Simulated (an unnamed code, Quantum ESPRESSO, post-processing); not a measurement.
# 1T-ZrS2, layer by layer, part 5 of 7

Aim: screening, gap and ionisation potential of 1T-ZrS2 against the number of layers.

Quantum ESPRESSO 7.5; plane-wave DFT, PBE, GBRV ultrasoft pseudopotentials; geometry by the unnamed code with PAW datasets.

So far. Step 7 (Band structure, 1 layer: no field): Along this path the valence top lies at Γ and the conduction bottom at M. Step 13 (Potential by pp.x, 2 layers): The slope in the vacuum is 0.100 eV/Å for an applied 0.10 V/Å, as it should be.

## Step 14: Band structure, 2 layers: no field

Input file n2.f0.bands.in:

```
&control
  prefix = 'n2.f0.bands'
  outdir = './out'
  pseudo_dir = './pseudo'
  calculation = 'bands'
  tefield = .true.
  dipfield = .true.
/
&system
  ibrav = 0
  nat = 6
  ntyp = 2
  ecutwfc = 40
  ecutrho = 200
  occupations = 'smearing'
  smearing = 'fd'
  degauss = 0.004
  edir = 3
  emaxpos = 0.97
  eopreg = 0.04
  eamp = 0.0
  nbnd = 28
/
&electrons
  conv_thr = 1e-07
  mixing_beta = 0.4
  electron_maxstep = 120
  mixing_mode = 'local-TF'
/
ATOMIC_SPECIES
  S   32.0600  s_pbe_v1.4.uspp.F.UPF
  Zr  91.2240  zr_pbe_v1.uspp.F.UPF
CELL_PARAMETERS angstrom
  3.64113608580546 -0.00000000000000 -0.00000000000000
  -1.82056804290273 3.15331634894377 -0.00000000000000
  -0.00000000000000 -0.00000000000000 26.60160826030000
ATOMIC_POSITIONS crystal
  S   0.666666666667 0.333333333333 0.337323423138
  Zr  0.000000000000 -0.000000000000 0.392261176571
  S   0.333333333333 0.666666666667 0.447086131264
  S   0.666666666667 0.333333333333 0.552913884468
  Zr  -0.000000000000 0.000000000000 0.607738795492
  S   0.333333333333 0.666666666667 0.662676589067
K_POINTS crystal_b
4
  0.0000000000 0.0000000000 0.0000000000 12
  0.5000000000 0.0000000000 0.0000000000 12
  0.3333333333 0.3333333333 0.0000000000 12
  0.0000000000 0.0000000000 0.0000000000 1
```

On the command line:

```bash
$ cp -r out/n2.f0.save out/n2.f0.bands.save
$ cp out/n2.f0.xml out/n2.f0.bands.xml
$ OMP_NUM_THREADS=1 mpirun -n 4 pw.x -nk 4 -in n2.f0.bands.in > n2.f0.bands.out
```

The program printed:

```text
[banner, memory and clock lines left out]
Program PWSCF v.7.5 starts

          URL

     Presently no symmetry can be used with electric field

     Atomic positions and unit cell read from directory:
     ./out/n2.f0.bands.save/

     G-vector sticks info

     bravais-lattice index     =            0
     lattice parameter (alat)  =       6.8807  a.u.
     unit-cell volume          =    2061.1469 (a.u.)^3
     number of atoms/cell      =            6
     number of atomic types    =            2
     number of electrons       =        48.00
     number of Kohn-Sham states=           28
     kinetic-energy cutoff     =      40.0000  Ry
     charge density cutoff     =     200.0000  Ry
     Exchange-correlation= SLA  PW   PBE  PBE
                           (   1   4   3   4   0   0   0)

     celldm(1)=   6.880750  celldm(2)=   0.000000  celldm(3)=   0.000000
     celldm(4)=   0.000000  celldm(5)=   0.000000  celldm(6)=   0.000000

     crystal axes: (cart. coord. in units of alat)
               a(1) = (   1.000000  -0.000000  -0.000000 )
               a(2) = (  -0.500000   0.866025  -0.000000 )
               a(3) = (  -0.000000  -0.000000   7.305854 )

     reciprocal axes: (cart. coord. in units 2 pi/alat)
               b(1) = (  1.000000  0.577350  0.000000 )
               b(2) = (  0.000000  1.154701  0.000000 )
               b(3) = (  0.000000  0.000000  0.136877 )

     PseudoPot. # 1 for S  read from file:
     ./pseudo/s_pbe_v1.4.uspp.F.UPF
     Pseudo is Ultrasoft + core correction, Zval =  6.0
     Generated by new atomic code, or converted to UPF format
     Using radial grid of  907 points,  6 beta functions with:
                l(1) =   0
                l(2) =   0
                l(3) =   1
                l(4) =   1
                l(5) =   2
                l(6) =   2
     Q(r) pseudized with  8 coefficients,  rinner =    1.300   1.300   1.300
                                                       1.300   1.300

     PseudoPot. # 2 for Zr read from file:
     ./pseudo/zr_pbe_v1.uspp.F.UPF
     Pseudo is Ultrasoft + core correction, Zval = 12.0
     Generated by new atomic code, or converted to UPF format
     Using radial grid of  887 points,  6 beta functions with:
                l(1) =   0
                l(2) =   0
                l(3) =   1
                l(4) =   1
                l(5) =   2
                l(6) =   2
     Q(r) pseudized with  6 coefficients,  rinner =    1.200   1.200   1.200
                                                       1.200   1.200

     atomic species   valence    mass     pseudopotential
     S                 6.00    32.06000     S ( 1.00)
     Zr               12.00    91.22400     Zr( 1.00)

     No symmetry found

   Cartesian axes

     site n.     atom                  positions (alat units)
         1        S      tau(   1) = (   0.5000000   0.2886751   2.4644356  )
         2        Zr     tau(   2) = (   0.0000000  -0.0000000   2.8658028  )
         3        S      tau(   3) = (  -0.0000000   0.5773503   3.2663460  )
         4        S      tau(   4) = (   0.5000000   0.2886751   4.0395081  )
         5        Zr     tau(   5) = (  -0.0000000   0.0000000   4.4400508  )
         6        S      tau(   6) = (  -0.0000000   0.5773503   4.8414183  )

     number of k points=    37  Fermi-Dirac smearing, width (Ry)=  0.0040
                       cart. coord. in units 2pi/alat
        k(    1) = (   0.0000000   0.0000000   0.0000000), wk =   0.0540541
        k(    2) = (   0.0416667   0.0240563   0.0000000), wk =   0.0540541
        k(    3) = (   0.0833333   0.0481125   0.0000000), wk =   0.0540541
        k(    4) = (   0.1250000   0.0721688   0.0000000), wk =   0.0540541
        k(    5) = (   0.1666667   0.0962250   0.0000000), wk =   0.0540541
        k(    6) = (   0.2083333   0.1202813   0.0000000), wk =   0.0540541
        k(    7) = (   0.2500000   0.1443376   0.0000000), wk =   0.0540541
        k(    8) = (   0.2916667   0.1683938   0.0000000), wk =   0.0540541
        k(    9) = (   0.3333333   0.1924501   0.0000000), wk =   0.0540541
        k(   10) = (   0.3750000   0.2165064   0.0000000), wk =   0.0540541
        k(   11) = (   0.4166667   0.2405626   0.0000000), wk =   0.0540541
        k(   12) = (   0.4583333   0.2646189   0.0000000), wk =   0.0540541
        k(   13) = (   0.5000000   0.2886751   0.0000000), wk =   0.0540541
        k(   14) = (   0.4861111   0.3127314   0.0000000), wk =   0.0540541
        k(   15) = (   0.4722222   0.3367877   0.0000000), wk =   0.0540541
        k(   16) = (   0.4583333   0.3608439   0.0000000), wk =   0.0540541
        k(   17) = (   0.4444444   0.3849002   0.0000000), wk =   0.0540541
        k(   18) = (   0.4305556   0.4089564   0.0000000), wk =   0.0540541
        k(   19) = (   0.4166667   0.4330127   0.0000000), wk =   0.0540541
        k(   20) = (   0.4027778   0.4570690   0.0000000), wk =   0.0540541
        k(   21) = (   0.3888889   0.4811252   0.0000000), wk =   0.0540541
        k(   22) = (   0.3750000   0.5051815   0.0000000), wk =   0.0540541
        k(   23) = (   0.3611111   0.5292377   0.0000000), wk =   0.0540541
        k(   24) = (   0.3472222   0.5532940   0.0000000), wk =   0.0540541
        k(   25) = (   0.3333333   0.5773503   0.0000000), wk =   0.0540541
        k(   26) = (   0.3055556   0.5292377   0.0000000), wk =   0.0540541
        k(   27) = (   0.2777778   0.4811252   0.0000000), wk =   0.0540541
        k(   28) = (   0.2500000   0.4330127   0.0000000), wk =   0.0540541
        k(   29) = (   0.2222222   0.3849002   0.0000000), wk =   0.0540541
        k(   30) = (   0.1944444   0.3367877   0.0000000), wk =   0.0540541
        k(   31) = (   0.1666667   0.2886751   0.0000000), wk =   0.0540541
        k(   32) = (   0.1388889   0.2405626   0.0000000), wk =   0.0540541
        k(   33) = (   0.1111111   0.1924501   0.0000000), wk =   0.0540541
        k(   34) = (   0.0833333   0.1443376   0.0000000), wk =   0.0540541
        k(   35) = (   0.0555556   0.0962250   0.0000000), wk =   0.0540541
        k(   36) = (   0.0277778   0.0481125   0.0000000), wk =   0.0540541
        k(   37) = (   0.0000000   0.0000000   0.0000000), wk =   0.0540541

     Dense  grid:    98435 G-vectors     FFT dimensions: (  32,  32, 240)

     Smooth grid:    70193 G-vectors     FFT dimensions: (  27,  27, 216)

     The potential is recalculated from file :
     ./out/n2.f0.bands.save/charge-density

     negative rho (up, down):  1.255E-01 0.000E+00

     Adding external electric field

     Computed dipole along edir(3) :
        Dipole               -0.0000 Ry au,         -0.0000 Debye
        Dipole field         -0.0000 Ry au,

[...]
-12.1064 -12.0333 -11.5514 -11.4787  -4.8087  -4.7382  -3.5039  -3.1219
    -2.9265  -2.8101  -2.7513  -2.6263  -1.9318  -1.4637  -1.3070  -1.2799
     0.6144   0.7135   3.0350   3.0416

          k = 0.4861 0.3127 0.0000 (  8832 PWs)   bands (ev):

   -49.2544 -49.2544 -27.4665 -27.4664 -27.2833 -27.2831 -27.2491 -27.2491
   -12.1024 -12.0296 -11.5529 -11.4810  -4.7993  -4.7298  -3.5114  -3.1480
    -2.9202  -2.7928  -2.7458  -2.6214  -1.9249  -1.5056  -1.3183  -1.3115
     0.6447   0.7475   3.0304   3.0364

          k = 0.4722 0.3368 0.0000 (  8832 PWs)   bands (ev):

   -49.2543 -49.2543 -27.4644 -27.4643 -27.2830 -27.2828 -27.2532 -27.2532
   -12.0907 -12.0187 -11.5573 -11.4876  -4.7713  -4.7046  -3.5326  -3.2110
    -2.9022  -2.7549  -2.7300  -2.6072  -1.9057  -1.6214  -1.4251  -1.3268
     0.7285   0.8412   3.0178   3.0218

          k = 0.4583 0.3608 0.0000 (  8839 PWs)   bands (ev):

   -49.2541 -49.2541 -27.4609 -27.4608 -27.2825 -27.2823 -27.2599 -27.2599
   -12.0715 -12.0010 -11.5646 -11.4986  -4.7249  -4.6630  -3.5641  -3.2899
    -2.8739  -2.7148  -2.7053  -2.5855  -1.8781  -1.7904  -1.5807  -1.3552
     0.8501   0.9759   3.0004   3.0013

          k = 0.4444 0.3849 0.0000 (  8841 PWs)   bands (ev):

   -49.2539 -49.2539 -27.4560 -27.4559 -27.2818 -27.2816 -27.2690 -27.2690
   -12.0456 -11.9772 -11.5745 -11.5136  -4.6611  -4.6057  -3.6018  -3.3723
    -2.8381  -2.6814  -2.6740  -2.5595  -1.9908  -1.8515  -1.7597  -1.3985
     0.9942   1.1327   2.9791   2.9813

          k = 0.4306 0.4090 0.0000 (  8809 PWs)   bands (ev):

   -49.2536 -49.2536 -27.4499 -27.4498 -27.2810 -27.2808 -27.2802 -27.2802
   -12.0138 -11.9482 -11.5868 -11.5323  -4.5808  -4.5336  -3.6419  -3.4515
    -2.7996  -2.6628  -2.6396  -2.5312  -2.2016  -1.9614  -1.8107  -1.4578
     1.1503   1.2972   2.9587   2.9609

          k = 0.4167 0.4330 0.0000 (  8811 PWs)   bands (ev):

   -49.2532 -49.2532 -27.4425 -27.4425 -27.2930 -27.2930 -27.2801 -27.2799
   -11.9772 -11.9152 -11.6012 -11.5542  -4.4855  -4.4478  -3.6810  -3.5234
    -2.7768  -2.6774  -2.6084  -2.5005  -2.3894  -2.1264  -1.7921  -1.5336
     1.3121   1.4592   2.9366   2.9407

          k = 0.4028 0.4571 0.0000 (  8833 PWs)   bands (ev):

   -49.2529 -49.2529 -27.4341 -27.4340 -27.3071 -27.3071 -27.2792 -27.2790
   -11.9372 -11.8798 -11.6172 -11.5788  -4.3771  -4.3499  -3.7166  -3.5852
    -2.8386  -2.7549  -2.5841  -2.4755  -2.4662  -2.2342  -1.7838  -1.6251
     1.4757   1.6114   2.9025   2.9033

          k = 0.3889 0.4811 0.0000 (  8827 PWs)   bands (ev):

   -49.2526 -49.2526 -27.4247 -27.4246 -27.3220 -27.3220 -27.2783 -27.2781
   -11.8954 -11.8437 -11.6342 -11.6054  -4.2583  -4.2415  -3.7469  -3.6347
    -3.0073  -2.8978  -2.5384  -2.4622  -2.4305  -2.2731  -1.7884  -1.7299
     1.6375   1.7468   2.8079   2.8578

          k = 0.3750 0.5052 0.0000 (  8805 PWs)   bands (ev):

   -49.2523 -49.2523 -27.4144 -27.4143 -27.3372 -27.3371 -27.2775 -27.2773
   -11.8538 -11.8091 -11.6515 -11.6330  -4.1330  -4.1251  -3.7702  -3.6702
    -3.2024  -3.0710  -2.4736  -2.4252  -2.3978  -2.2695  -1.8447  -1.8045
     1.7926   1.8583   2.7101   2.8100

          k = 0.3611 0.5292 0.0000 (  8823 PWs)   bands (ev):

   -49.2520 -49.2520 -27.4033 -27.4032 -27.3521 -27.3521 -27.2769 -27.2767
   -11.8148 -11.7791 -11.6680 -11.6597  -4.0092  -4.0047  -3.7848  -3.6892
    -3.3906  -3.2433  -2.4110  -2.3751  -2.3723  -2.2471  -1.9655  -1.8273
     1.9299   1.9381   2.6318   2.7679

          k = 0.3472 0.5533 0.0000 (  8801 PWs)   bands (ev):

   -49.2519 -49.2519 -27.3916 -27.3916 -27.3664 -27.3663 -27.2764 -27.2762
   -11.7820 -11.7596 -11.6816 -11.6810  -3.9057  -3.8958  -3.7800  -3.6867
    -3.5588  -3.3889  -2.3752  -2.3576  -2.2982  -2.2196  -2.0873  -1.8484
     1.9820   2.0269   2.5989   2.7079

          k = 0.3333 0.5774 0.0000 (  8823 PWs)   bands (ev):

   -49.2518 -49.2518 -27.3797 -27.3797 -27.3792 -27.3792 -27.2763 -27.2761
   -11.7609 -11.7609 -11.6881 -11.6880  -3.8591  -3.8591  -3.7263  -3.6734
    -3.6734  -3.4563  -2.3578  -2.3578  -2.2182  -2.1955  -2.1955  -1.8576
     1.9944   2.0593   2.6368   2.6368

          k = 0.3056 0.5292 0.0000 (  8803 PWs)   bands (ev):

   -49.2521 -49.2521 -27.4004 -27.4003 -27.3543 -27.3542 -27.2770 -27.2768
   -11.8070 -11.7627 -11.6825 -11.6761  -3.9788  -3.9552  -3.7975  -3.6767
    -3.4444  -3.2739  -2.4219  -2.4087  -2.3602  -2.1729  -2.0109  -1.8146
     1.9652   1.9940   2.4889   2.7305

          k = 0.2778 0.4811 0.0000 (  8823 PWs)   bands (ev):

   -49.2530 -49.2529 -27.4121 -27.4121 -27.3290 -27.3289 -27.2792 -27.2790
   -11.8636 -11.7804 -11.7043 -11.6815  -4.0795  -4.0711  -3.8122  -3.6314
    -3.2000  -3.0100  -2.5527  -2.4863  -2.4383  -2.1910  -1.7973  -1.7003
     1.9020   1.9077   2.3466   2.6034

          k = 0.2500 0.4330 0.0000 (  8833 PWs)   bands (ev):

   -49.2545 -49.2545 -27.4129 -27.4128 -27.3051 -27.3051 -27.2825 -27.2823
   -11.9256 -11.7918 -11.7602 -11.7308  -4.0865  -4.0702  -3.8372  -3.5871
    -3.0174  -2.7900  -2.6305  -2.5174  -2.5002  -2.2448  -1.5738  -1.5392
     1.8112   1.8443   2.2129   2.4691

          k = 0.2222 0.3849 0.0000 (  8831 PWs)   bands (ev):

   -49.2566 -49.2566 -27.4020 -27.4020 -27.2939 -27.2936 -27.2765 -27.2764
   -12.0131 -11.8355 -11.8256 -11.7840  -4.0058  -3.9895  -3.8162  -3.5734
    -3.0142  -2.6898  -2.6601  -2.4557  -2.4190  -2.2794  -1.3531  -1.3448
     1.7103   1.7912   2.0853   2.3323

          k = 0.1944 0.3368 0.0000 (  8799 PWs)   bands (ev):

   -49.2593 -49.2593 -27.3804 -27.3804 -27.2999 -27.2996 -27.2569 -27.2569
   -12.1475 -11.9706 -11.8683 -11.7739  -4.0170  -3.8034  -3.6193  -3.5767
    -3.1936  -2.7564  -2.5894  -2.3404  -2.2395  -2.1961  -1.1570  -1.1293
     1.6321   1.7417   1.9691   2.1896

          k = 0.1667 0.2887 0.0000 (  8807 PWs)   bands (ev):

   -49.2623 -49.2623 -27.3501 -27.3500 -27.3085 -27.3082 -27.2384 -27.2384
   -12.3162 -12.1338 -11.8879 -11.7520  -4.0508  -3.6669  -3.4765  -3.4723
    -3.2492  -2.8925  -2.5163  -2.2735  -1.9933  -1.9652  -1.0169  -0.9132
     1.5950   1.7034   1.8720   2.0417

          k = 0.1389 0.2406 0.0000 (  8777 PWs)   bands (ev):

   -49.2655 -49.2655 -27.3180 -27.3176 -27.3140 -27.3139 -27.2224 -27.2224
   -12.4957 -12.3067 -11.8941 -11.7237  -4.1027  -3.6621  -3.5957  -3.2961
    -3.0078  -2.9745  -2.3711  -2.1865  -1.7004  -1.6613  -0.9663  -0.7278
     1.5920   1.6769   1.7868   1.8932

          k = 0.1111 0.1925 0.0000 (  8739 PWs)   bands (ev):

   -49.2687 -49.2686 -27.3272 -27.3268 -27.2761 -27.2761 -27.2094 -27.2094
   -12.6671 -12.4730 -11.8931 -11.6932  -4.2163  -3.6904  -3.6036  -3.2728
    -2.9412  -2.9287  -2.0136  -1.9523  -1.3856  -1.3278  -1.0221  -0.6075
     1.5975   1.6470   1.6856   1.7429

          k = 0.0833 0.1443 0.0000 (  8733 PWs)   bands (ev):

   -49.2714 -49.2714 -27.3354 -27.3349 -27.2407 -27.2407 -27.1993 -27.1993
   -12.8158 -12.6183 -11.8891 -11.6645  -4.3647  -3.7614  -3.4879  -3.2490
    -2.9609  -2.9468  -1.5532  -1.5316  -1.2050  -1.0389  -0.9946  -0.5719
     1.5503   1.5775   1.5846   1.5911

          k = 0.0556 0.0962 0.0000 (  8705 PWs)   bands (ev):

   -49.2736 -49.2736 -27.3418 -27.3414 -27.2119 -27.2119 -27.1921 -27.1921
   -12.9302 -12.7308 -11.8846 -11.6413  -4.4948  -3.8478  -3.3071  -3.1771
    -3.0146  -2.9885  -1.4432  -1.0976  -1.0001  -0.7692  -0.6997  -0.6028
     1.4039   1.4335   1.4805   1.4954

          k = 0.0278 0.0481 0.0000 (  8693 PWs)   bands (ev):

   -49.2750 -49.2749 -27.3460 -27.3455 -27.1930 -27.1930 -27.1879 -27.1879
   -13.0022 -12.8019 -11.8813 -11.6263  -4.5800  -3.9121  -3.1254  -3.1028
    -3.0555  -3.0260  -1.6548  -0.7495  -0.6223  -0.6017  -0.5514  -0.4785
     1.2891   1.3134   1.3328   1.3547

          k = 0.0000 0.0000 0.0000 (  8633 PWs)   bands (ev):

   -49.2754 -49.2754 -27.3474 -27.3469 -27.1865 -27.1865 -27.1865 -27.1865
   -13.0268 -12.8262 -11.8801 -11.6211  -4.6095  -3.9353  -3.0711  -3.0711
    -3.0407  -3.0407  -1.7523  -0.7285  -0.4998  -0.4998  -0.4009  -0.4009
     1.2458   1.2458   1.2711   1.2711

     XML data file, pseudopotentials, collected wavefunctions

```

Numbers from this step:

| Item | Value |
| --- | --- |
| dipole along the normal | 0 e·Å |
| valence top, on the run's zero | -0.4009 eV |
| conduction bottom, on the run's zero | 0.6144 eV |
| gap by band count | 1.015 eV |

Band numbers count within the set of bands kept for display. Electronic bands along the path, in eV, zero at the highest filled level of the SCF mesh; v1 is the highest filled band, c1 the lowest empty one:

| point | v4 | v3 | v2 | v1 | c1 | c2 | c3 | c4 |
| --- | --- | --- | --- | --- | --- | --- | --- | --- |
| Γ | -0.10 | -0.10 | 0.00 | 0.00 | 1.65 | 1.65 | 1.67 | 1.67 |
| halfway | -0.97 | -0.83 | -0.70 | -0.35 | 1.43 | 1.47 | 2.82 | 2.86 |
| M | -1.53 | -1.06 | -0.91 | -0.88 | 1.02 | 1.11 | 3.44 | 3.44 |
| halfway | -1.99 | -1.73 | -1.39 | -1.13 | 1.71 | 1.86 | 3.34 | 3.34 |
| K | -1.82 | -1.79 | -1.79 | -1.46 | 2.40 | 2.46 | 3.04 | 3.04 |
| halfway | -1.59 | -1.56 | -0.62 | -0.51 | 2.00 | 2.10 | 2.27 | 2.44 |
| Γ | -0.10 | -0.10 | 0.00 | 0.00 | 1.65 | 1.65 | 1.67 | 1.67 |

Along this path the valence top lies at Γ and the conduction bottom at M.

## Step 15: Polarisability from the dipole between 0 and 0.1 V/A, 2 layers

Read from the output:

```
polarisability a cell      : 8.733 Å³
sheet polarisability 4πα/A : 9.558 Å
```

The change of the potential energy, second field less first by z:

| z (Å) | change of the potential energy, second field less first (eV) |
| --- | --- |
| 0 | -0.425 |
| 1 | -0.752 |
| 2 | -0.652 |
| 3 | -0.552 |
| 4 | -0.452 |
| 5 | -0.352 |
| 6 | -0.252 |
| 7 | -0.155 |
| 8 | -0.0784 |
| 9 | -0.0543 |
| 10 | -0.0493 |
| 11 | -0.0422 |
| 12 | -0.0376 |
| 13 | -0.0137 |
| 14 | 0.0278 |
| 15 | 0.0401 |
| 16 | 0.0450 |
| 17 | 0.0514 |
| 18 | 0.0593 |
| 19 | 0.105 |
| 20 | 0.194 |
| 21 | 0.293 |
| 22 | 0.393 |
| 23 | 0.493 |
| 24 | 0.593 |
| 25 | 0.693 |
| 26 | 0.478 |

[end of part 5 of 7]

[Logs are printed without paths, hosts, clocks, repeated set-up lines and the standing remarks that a program may print on its own settings, such as how far it seeks lower states.]

[Hosts, paths, dates, database ids (printed as entryN), source tags and the programs' standing remarks are cut or masked in the printed files.]

[Maps of the electrostatic potential energy from the unnamed code leave out the sawtooth potential of an applied field or a dipole correction, so their vacuum need not be flat; planar profiles and work functions include it.]
